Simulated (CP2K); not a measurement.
# Inner-shell spectrum of azomethane

Where do the core excitations of azomethane lie (N K edge), and which settings decide that?

Method: linear-response TDDFT with core-valence separation, all-electron GAPW, in CP2K 2026.2.

**1. The structure**

Bond lengths: C1–N2 1.463 Å, N2–N3 1.248 Å, N3–C4 1.463 Å, C1–H5 1.095 Å, C1–H6 1.094 Å, C1–H7 1.095 Å, C4–H8 1.095 Å, C4–H9 1.094 Å, C4–H10 1.095 Å. Angles: C1–N2–N3 111.8°, N2–C1–H5 111.0°, N2–C1–H6 109.3°, N2–C1–H7 111.0°, H5–C1–H6 108.1°, H5–C1–H7 109.2°, H6–C1–H7 108.1°, N2–N3–C4 111.8°, N3–C4–H8 111.0°, N3–C4–H9 109.3°, N3–C4–H10 111.0°, H8–C4–H9 108.1°, H8–C4–H10 109.2°, H9–C4–H10 108.1°.

**2. Relaxing the start structure**

The start structure is a rough guess, built from the bonding pattern.

Contents of run.inp:

```
&GLOBAL
  PROJECT mol
  RUN_TYPE GEO_OPT
  PRINT_LEVEL LOW
  PREFERRED_DIAG_LIBRARY SCALAPACK
&END GLOBAL
&MOTION
  &GEO_OPT
    OPTIMIZER BFGS
    MAX_ITER 60
    MAX_FORCE 6.0E-4
    MAX_DR 6.0E-3
    RMS_DR 3.0E-3
  &END GEO_OPT
&END MOTION
&FORCE_EVAL
  &DFT
    BASIS_SET_FILE_NAME BASIS_MOLOPT_UZH
    POTENTIAL_FILE_NAME POTENTIAL_UZH
    CHARGE 0
    &MGRID
      CUTOFF 320
      REL_CUTOFF 40
    &END MGRID
    &SCF
      EPS_SCF 1.0E-6
      MAX_SCF 60
    &END SCF
    &XC
      &XC_FUNCTIONAL PBE
      &END XC_FUNCTIONAL
    &END XC
  &END DFT
  &SUBSYS
    &CELL
      ABC 12 12 12
      PERIODIC XYZ
    &END CELL
    &TOPOLOGY
      &CENTER_COORDINATES
      &END CENTER_COORDINATES
    &END TOPOLOGY
    &COORD
      C     1.763500   -0.148600   -0.275900
      N     0.326500   -0.420900   -0.325000
      N    -0.326500    0.420900    0.325000
      C    -1.763500    0.148600    0.275900
      H     1.992200    0.831700   -0.707100
      H     2.294800   -0.908200   -0.856700
      H     2.135000   -0.185400    0.753600
      H    -2.135000    0.185400   -0.753600
      H    -2.294800    0.908200    0.856700
      H    -1.992200   -0.831700    0.707100
    &END COORD
    &KIND C
      BASIS_SET TZV2P-MOLOPT-PBE-GTH-q4
      POTENTIAL GTH-PBE-q4
    &END KIND
    &KIND N
      BASIS_SET TZV2P-MOLOPT-PBE-GTH-q5
      POTENTIAL GTH-PBE-q5
    &END KIND
    &KIND H
      BASIS_SET TZV2P-MOLOPT-PBE-GTH-q1
      POTENTIAL GTH-PBE-q1
    &END KIND
  &END SUBSYS
&END FORCE_EVAL
```

Run with:

```console
$ OMP_NUM_THREADS=4 cp2k.psmp -i run.inp -o run.out
```

Numbers of over 12 decimals in the logs are rounded to 6 here.

Output:

```text
 [... set-up and first SCF ...]
    13 DIIS/Diag.  0.25E-06    0.7     0.00000021       -34.7806540326 -7.03E-13
  *** SCF run converged in    13 steps ***
  Electronic density on regular grids:        -23.9999999999        0.0000000001
  Core density on regular grids:               23.9999999985       -0.0000000015
  Total charge density on r-space grids:       -0.0000000014
  Total charge density g-space grids:          -0.0000000014
  Overlap energy of the core charge distribution:               1.75054e-06
[...]
Total charge density on r-space grids:       -0.0000000014
  Total charge density g-space grids:          -0.0000000014
  Overlap energy of the core charge distribution:               1.61698e-06
  Self energy of the core charge distribution:                -84.796275
  Core Hamiltonian energy:                                     25.789087
  Hartree energy:                                              34.845065
  Exchange-correlation energy:                                -10.619075
  Total energy:                                               -34.781196
 ENERGY| Total FORCE_EVAL ( QS ) energy [hartree]            -34.781196
```

Wall time 50 s (4 threads of Arm Neoverse V1, shared host); peak memory 1.1 GiB.

The optimisation converged. Bond lengths (Å): C1–N2 1.478, N2–N3 1.245, N3–C4 1.478, C–H 1.095 to 1.099.

**3. N K edge, PBEh(45%), aug-cc-pVDZ**

One atom of each bonding pattern is excited: N2 (bonded to C and N), counted 2 times.

Contents of run.inp:

```
&GLOBAL
  PROJECT mol
  RUN_TYPE ENERGY
  PRINT_LEVEL LOW
  PREFERRED_DIAG_LIBRARY SCALAPACK
&END GLOBAL
&FORCE_EVAL
  &DFT
    BASIS_SET_FILE_NAME EMSL_BASIS_SETS
    POTENTIAL_FILE_NAME POTENTIAL
    AUTO_BASIS RI_XAS MEDIUM
    CHARGE 0
    &MGRID
      CUTOFF 300
      REL_CUTOFF 50
      NGRIDS 5
    &END MGRID
    &QS
      METHOD GAPW
    &END QS
    &POISSON
      PERIODIC NONE
      PSOLVER WAVELET
    &END POISSON
    &SCF
      SCF_GUESS ATOMIC
      EPS_SCF 1.0E-07
      MAX_SCF 60
    &END SCF
    &XC
      &XC_FUNCTIONAL
        &HYB_GGA_XC_PBEH
          _BETA 0.45
        &END HYB_GGA_XC_PBEH
      &END XC_FUNCTIONAL
      &HF
        FRACTION 0.45
        &MEMORY
          MAX_MEMORY 6000
        &END MEMORY
      &END HF
    &END XC
    &XAS_TDP
      &DONOR_STATES
        DEFINE_EXCITED BY_INDEX
        ATOM_LIST 2
        STATE_TYPES 1s
        N_SEARCH 4
        LOCALIZE
      &END DONOR_STATES
      TAMM_DANCOFF T
      N_EXCITED 30
      GRID N 150 200
      &KERNEL
        RI_REGION 3
        &XC_FUNCTIONAL
          &HYB_GGA_XC_PBEH
            _BETA 0.45
          &END HYB_GGA_XC_PBEH
        &END XC_FUNCTIONAL
        &EXACT_EXCHANGE
          FRACTION 0.45
        &END EXACT_EXCHANGE
      &END KERNEL
    &END XAS_TDP
    &LOCALIZE
    &END LOCALIZE
  &END DFT
  &SUBSYS
    &CELL
      ABC 13 13 13
      PERIODIC NONE
    &END CELL
    &TOPOLOGY
      &CENTER_COORDINATES
      &END CENTER_COORDINATES
    &END TOPOLOGY
    &COORD
      C     1.778473   -0.151136   -0.281670
      N     0.325116   -0.417049   -0.328693
      N    -0.325116    0.417049    0.328693
      C    -1.778473    0.151136    0.281670
      H     1.994277    0.841710   -0.700804
      H     2.292034   -0.920875   -0.867137
      H     2.134943   -0.173985    0.758030
      H    -2.134943    0.173985   -0.758030
      H    -2.292034    0.920875    0.867137
      H    -1.994277   -0.841710    0.700804
    &END COORD
    &KIND C
      BASIS_SET aug-cc-pVDZ
      POTENTIAL ALL
    &END KIND
    &KIND N
      BASIS_SET aug-cc-pVDZ
      POTENTIAL ALL
    &END KIND
    &KIND H
      BASIS_SET aug-cc-pVDZ
      POTENTIAL ALL
    &END KIND
  &END SUBSYS
&END FORCE_EVAL
```

Output:

```text
[banner, memory and clock lines left out]
 [... set-up lines ...]
 [... banner ...]
 TOTAL NUMBERS AND MAXIMUM NUMBERS
  Total number of            - Atomic kinds:                                   3
                             - Atoms:                                         10
                             - Shell sets:                                    62
                             - Shells:                                        66
                             - Primitive Cartesian functions:                110
                             - Cartesian basis functions:                    154
                             - Spherical basis functions:                    146
  Maximum angular momentum of the orbital basis functions:                     2
 SCF PARAMETERS         Density guess:                                    ATOMIC
                        max_scf:                                              60
                        max_scf_history:                                       0
                        max_diis:                                              4
                        eps_scf:                                        1.00E-07
                        eps_scf_history:                                0.00E+00
                        eps_diis:                                       1.00E-01
                        eps_eigval:                                     1.00E-05
                        level_shift [a.u.]:                             0.000000
                        Mixing method:                           DIRECT_P_MIXING
                        No outer SCF
 Extrapolation method: initial_guess
 Number of electrons:                                                         32
 Number of occupied orbitals:                                                 16
 Number of molecular orbitals:                                                16
 Number of orbital functions:                                                146
 Number of independent orbital functions:                                    146
 SCF WAVEFUNCTION OPTIMIZATION
  Step     Update method      Time    Convergence         Total energy    Change
     1 P_Mix/Diag. 0.40E+00    5.6     0.51426356      -189.9222849878 -1.90E+02
     2 P_Mix/Diag. 0.40E+00    1.7     0.31932868      -189.4338009833  4.88E-01
     3 P_Mix/Diag. 0.40E+00    1.7     0.19709159      -189.2350988612  1.99E-01
     4 P_Mix/Diag. 0.40E+00    1.7     0.12149273      -189.1521570466  8.29E-02
     5 P_Mix/Diag. 0.40E+00    1.8     0.07488917      -189.1159195204  3.62E-02
     6 DIIS/Diag.  0.34E-02    1.7     0.04859880      -189.0992061408  1.67E-02
     7 DIIS/Diag.  0.39E-03    1.7     0.00134679      -189.0816593525  1.75E-02
     8 DIIS/Diag.  0.19E-03    1.8     0.00016518      -189.0816600832 -7.31E-07
     9 DIIS/Diag.  0.20E-03    1.8     0.00010757      -189.0816600927 -9.47E-09
    10 DIIS/Diag.  0.11E-04    1.8     0.00002463      -189.0816601462 -5.35E-08
    11 DIIS/Diag.  0.55E-05    1.8     0.00000400      -189.0816601468 -5.67E-10
    12 DIIS/Diag.  0.26E-05    1.8     0.00000182      -189.0816601468 -2.01E-11
    13 DIIS/Diag.  0.79E-06    1.8     0.00000029      -189.0816601468 -7.25E-12
    14 DIIS/Diag.  0.11E-06    1.8     0.00000008      -189.0816601468 -1.14E-13
  *** SCF run converged in    14 steps ***
  Electronic density on regular grids:        -24.4964877585        7.5035122415
  Core density on regular grids:               32.0000000000       -0.0000000000
  Hard and soft densities (Lebedev):         -149.5466203012     -142.0431079244
  Total Rho_soft + Rho1_hard - Rho1_soft      -32.0000001353
  Total charge density (r-space):              -0.0000001353
  Total Rho_soft + Rho0_soft (g-space):        -0.0000001878
  Overlap energy of the core charge distribution:               4.50867e-06
  Self energy of the core charge distribution:               -162.287490
  Core Hamiltonian energy:                                    -26.682989
  Hartree energy:                                              60.226788
  Exchange-correlation energy:                                 -6.453274
  Hartree-Fock Exchange energy:                               -11.518047
  GAPW| Exc from hard and soft atomic rho1:                    -8.626480
  GAPW| local Eh = 1 center integrals:                        -33.740172
  Total energy:                                              -189.081660
  !===========================================================================!
  !                              XAS TDP                                      !
  !    Starting TDDFPT driven X-rays absorption spectroscopy calculations     !
  !===========================================================================!
  # Create and initialize the XAS_TDP environment
 LOCALIZE| The spread relative to a set of orbitals is computed
 LOCALIZE| Orbitals to be localized: Those with index between          1 and        4
 LOCALIZE| Spread defined by the Berry phase operator
 LOCALIZE| Optimal unitary transformation generated by Jacobi algorithm
  XAS_TDP| Reference calculation: Restricted Closed-Shell Kohn-Sham
  XAS_TDP| Tamm-Dancoff Approximation (TDA): On
  XAS_TDP| Transition Dipole Representation: VELOCITY
  XAS_TDP| EPS_PGF_XAS: 1.0E-05 (= EPS_PGF_ORB)
  XAS_TDP| EPS_FILTER: 1.0E-10
  XAS_TDP| Radial Grid(s) Info: Kind,  na,  nr
                                   N, 150, 200
  XAS_TDP| RI Region's Radius:  3.00 Ang
  XAS_TDP| XC Kernel Functional(s) used for the kernel:
 [... set-up lines ...]
  XAS_TDP| Exact Exchange Kernel: Yes
  EXACT_EXCHANGE| Scale: 0.450
  EXACT_EXCHANGE| Potential : Coulomb
  EXACT_EXCHANGE| EPS_SCREENING: 1.0E-08
  XAS_TDP| Overlap matrix occupation:  1.00
  # Localizing core orbitals for better identification
    Spread Functional     sum_in -w_i ln(|z_in|^2)    sum_in w_i(1-|z_in|^2)
                          sum_in w_i(1-|z_in|^2)/n
    Initial Spread (Berry) :                29.9298684091       21.3033898434
                                             5.3258474608
    Localization by iterative Jacobi rotation
    Localization  for spin   1 converged in      2 iterations
    Spread Functional     sum_in -w_i ln(|z_in|^2)    sum_in w_i(1-|z_in|^2)
                          sum_in w_i(1-|z_in|^2)/n
    Total Spread (Berry) :                   0.3385567271        0.3382362273
                                             0.0845590568
  # Diagonalize localized MOs wrt the KS matrix in the subspace of each excited
    atom for better donor state identification.
  # Assign the relevant subset of the    4  lowest energy MOs to excited atoms
                    Associated    Associated        Distance to   MO spread (Ang^2)
  Spin  MO index    atom index     atom kind    MO center (Ang)   -w_i ln(|z_ij|^2)
     1         2             2             N          1.831E-04           1.984E-02
  # Integrating the xc kernel on the atomic grids ...
      Excited atom, natoms in RI_REGION:
                 2                    9
  # Computing the RI 3-center Coulomb integrals ...
  # Computing the RI 3-center Exchange integrals for batch    1(/   1) of 1 atoms of kind: N
  # Start of calculations for donor state of type 1s for atom   2 of kind N
    The following localized MO(s) have been associated with the donor state(s)
    based on the overlap with the components of a minimal STO basis:
                                             Spin   MO index     overlap(sum)
                                                1          2          0.99163
    The next best overlap for spin 1 is 0.00000 for MO with index    1
    Mulliken population analysis retricted to the associated MO(s) yields:
                                                  Spin  MO index     charge
                                                     1         2      0.991
    Calculations done:
    First singlet XAS excitation energy (eV):                394.453744
  !===========================================================================!
  !     End of TDDFPT driven X-rays absorption spectroscopy calculations      !
  !===========================================================================!
 ENERGY| Total FORCE_EVAL ( QS ) energy [hartree]           -189.081660
```

The job ended after 33 s (4 threads; peak memory 1.7 GiB).

146 basis functions. The leading line of an atom is its first one with 35 % of the strongest within 2.5 eV of its lowest line over the strength cut. The first lines with a strength over 0.0015, states within 0.01 eV together:

| atom | energy (eV) | states | strength, one atom |
| --- | --- | --- | --- |
| N2 (bonded to C and N), 2 alike | 394.45 | 1 | 0.0586 |
|  | 400.34 | 1 | 0.0037 |
|  | 400.82 | 1 | 0.0076 |
|  | 401.44 | 1 | 0.0098 |
|  | 402.31 | 1 | 0.0080 |
|  | 402.88 | 1 | 0.0017 |
|  | 402.94 | 1 | 0.0034 |

On this uncorrected scale the thresholds (GW2X ionisation energy less its shift, from the run below) lie at N2 401.9 eV; lines above them are discretised continuum.

Broadened with Gaussians of full width 0.5 eV, alike atoms added (oscillator strength per eV; rows of zeros left out):

| E (eV) | sum |
| --- | --- |
| 393.75 | 0.001 |
| 394.00 | 0.022 |
| 394.25 | 0.139 |
| 394.50 | 0.215 |
| 394.75 | 0.083 |
| 395.00 | 0.008 |
| 400.00 | 0.004 |
| 400.25 | 0.014 |
| 400.50 | 0.020 |
| 400.75 | 0.030 |
| 401.00 | 0.027 |
| 401.25 | 0.034 |
| 401.50 | 0.040 |
| 401.75 | 0.018 |
| 402.00 | 0.017 |
| 402.25 | 0.031 |
| 402.50 | 0.024 |
| 402.75 | 0.029 |
| 403.00 | 0.057 |
| 403.25 | 0.041 |
| 403.50 | 0.019 |
| 403.75 | 0.017 |
| 404.00 | 0.024 |
| 404.25 | 0.031 |
| 404.50 | 0.027 |
| 404.75 | 0.018 |
| 405.00 | 0.007 |
| 405.25 | 0.002 |
| 405.50 | 0.004 |
| 405.75 | 0.029 |
| 406.00 | 0.055 |
| 406.25 | 0.030 |
| 406.50 | 0.032 |
| 406.75 | 0.065 |
| 407.00 | 0.042 |
| 407.25 | 0.011 |
| 407.50 | 0.016 |
| 407.75 | 0.023 |

**4. GW2X correction, N K edge**

Changed: GW2X switched on. The orbitals of the earlier run with this functional and basis are copied in, so most of the SCF is skipped.

Edit run.inp of step 3 so:

```diff
@@ -25,3 +25,3 @@
     &SCF
-      SCF_GUESS ATOMIC
+      SCF_GUESS RESTART
       EPS_SCF 1.0E-07
@@ -64,2 +64,4 @@
       &END KERNEL
+      &GW2X
+      &END GW2X
     &END XAS_TDP
```

Output:

```text
 [... SCF ...]
 Total energy:                                              -189.081660
 [...]
  # Start of calculations for donor state of type 1s for atom   2 of kind N
    The following localized MO(s) have been associated with the donor state(s)
    based on the overlap with the components of a minimal STO basis:
                                             Spin   MO index     overlap(sum)
                                                1          1          0.99163
    The next best overlap for spin 1 is 0.00000 for MO with index    1
    Mulliken population analysis retricted to the associated MO(s) yields:
                                                  Spin  MO index     charge
                                                     1         1      0.991
    - GW2X correction for donor MO with spin  1 and MO index    1:
                             iteration                convergence (eV)
                                     1                       13.942668
                                     2                        3.384007
                                     3                        0.072107
                                     4                        0.000028
      Final GW2X shift for this donor MO (eV):   5.395315
    Calculations done:
    First singlet XAS excitation energy (eV):                399.849061
    Ionization potentials for XPS (GW2X):                    407.291707
  !===========================================================================!
  !     End of TDDFPT driven X-rays absorption spectroscopy calculations      !
  !===========================================================================!
 ENERGY| Total FORCE_EVAL ( QS ) energy [hartree]           -188.079518
```

Elapsed: 11 s, on 4 threads; peak memory 1.7 GiB.

The closing ENERGY line (-188.080 Ha) differs from the SCF total energy (-189.082 Ha); it is printed after the GW2X step and isn't used here.

Against PBEh(45%) in aug-cc-pVDZ, the leading line moves by +5.40 eV, to 399.85 eV.

| atom | GW2X shift (eV) | core ionisation energy (eV) | leading line (eV) | term value (eV) |
| --- | --- | --- | --- | --- |
| N2 | 5.40 | 407.29 | 399.85 | 7.44 |

**5. Another functional, N K edge**

Changed: functional from PBEh(45%) to PBE0.

Edit run.inp of step 3 so:

```diff
@@ -32,3 +32,2 @@
         &HYB_GGA_XC_PBEH
-          _BETA 0.45
         &END HYB_GGA_XC_PBEH
@@ -36,3 +35,3 @@
       &HF
-        FRACTION 0.45
+        FRACTION 0.25
         &MEMORY
@@ -57,3 +56,2 @@
           &HYB_GGA_XC_PBEH
-            _BETA 0.45
           &END HYB_GGA_XC_PBEH
@@ -61,3 +59,3 @@
         &EXACT_EXCHANGE
-          FRACTION 0.45
+          FRACTION 0.25
         &END EXACT_EXCHANGE
```

Output:

```text
 [... SCF ...]
 Total energy:                                              -189.068536
 [...]
  # Start of calculations for donor state of type 1s for atom   2 of kind N
    The following localized MO(s) have been associated with the donor state(s)
    based on the overlap with the components of a minimal STO basis:
                                             Spin   MO index     overlap(sum)
                                                1          2          0.98965
    The next best overlap for spin 1 is 0.00000 for MO with index    1
    Mulliken population analysis retricted to the associated MO(s) yields:
                                                  Spin  MO index     charge
                                                     1         2      0.989
    Calculations done:
    First singlet XAS excitation energy (eV):                388.214643
  !===========================================================================!
  !     End of TDDFPT driven X-rays absorption spectroscopy calculations      !
  !===========================================================================!
 ENERGY| Total FORCE_EVAL ( QS ) energy [hartree]           -189.068536
```

Elapsed: 33 s, on 4 threads; peak memory 1.7 GiB; 84 s of CPU time.

Against PBEh(45%) in aug-cc-pVDZ, the leading line moves by -6.24 eV, to 388.21 eV; the strength of N2's goes from 0.0586 to 0.0489. The next line of N2 over the strength cut lies 4.03 eV higher, against 5.89.

(Part 1 of 2 ends here.)

[Banner, clock and machine lines of the logs are left out without a mark of their own.]

[Logs are printed without paths, hosts, clocks, repeated set-up lines and the standing remarks that a program may print on its own settings, such as how far it seeks lower states.]

[Hosts, paths, dates, database ids (printed as entryN), source tags and the programs' standing remarks are cut or masked in the printed files.]
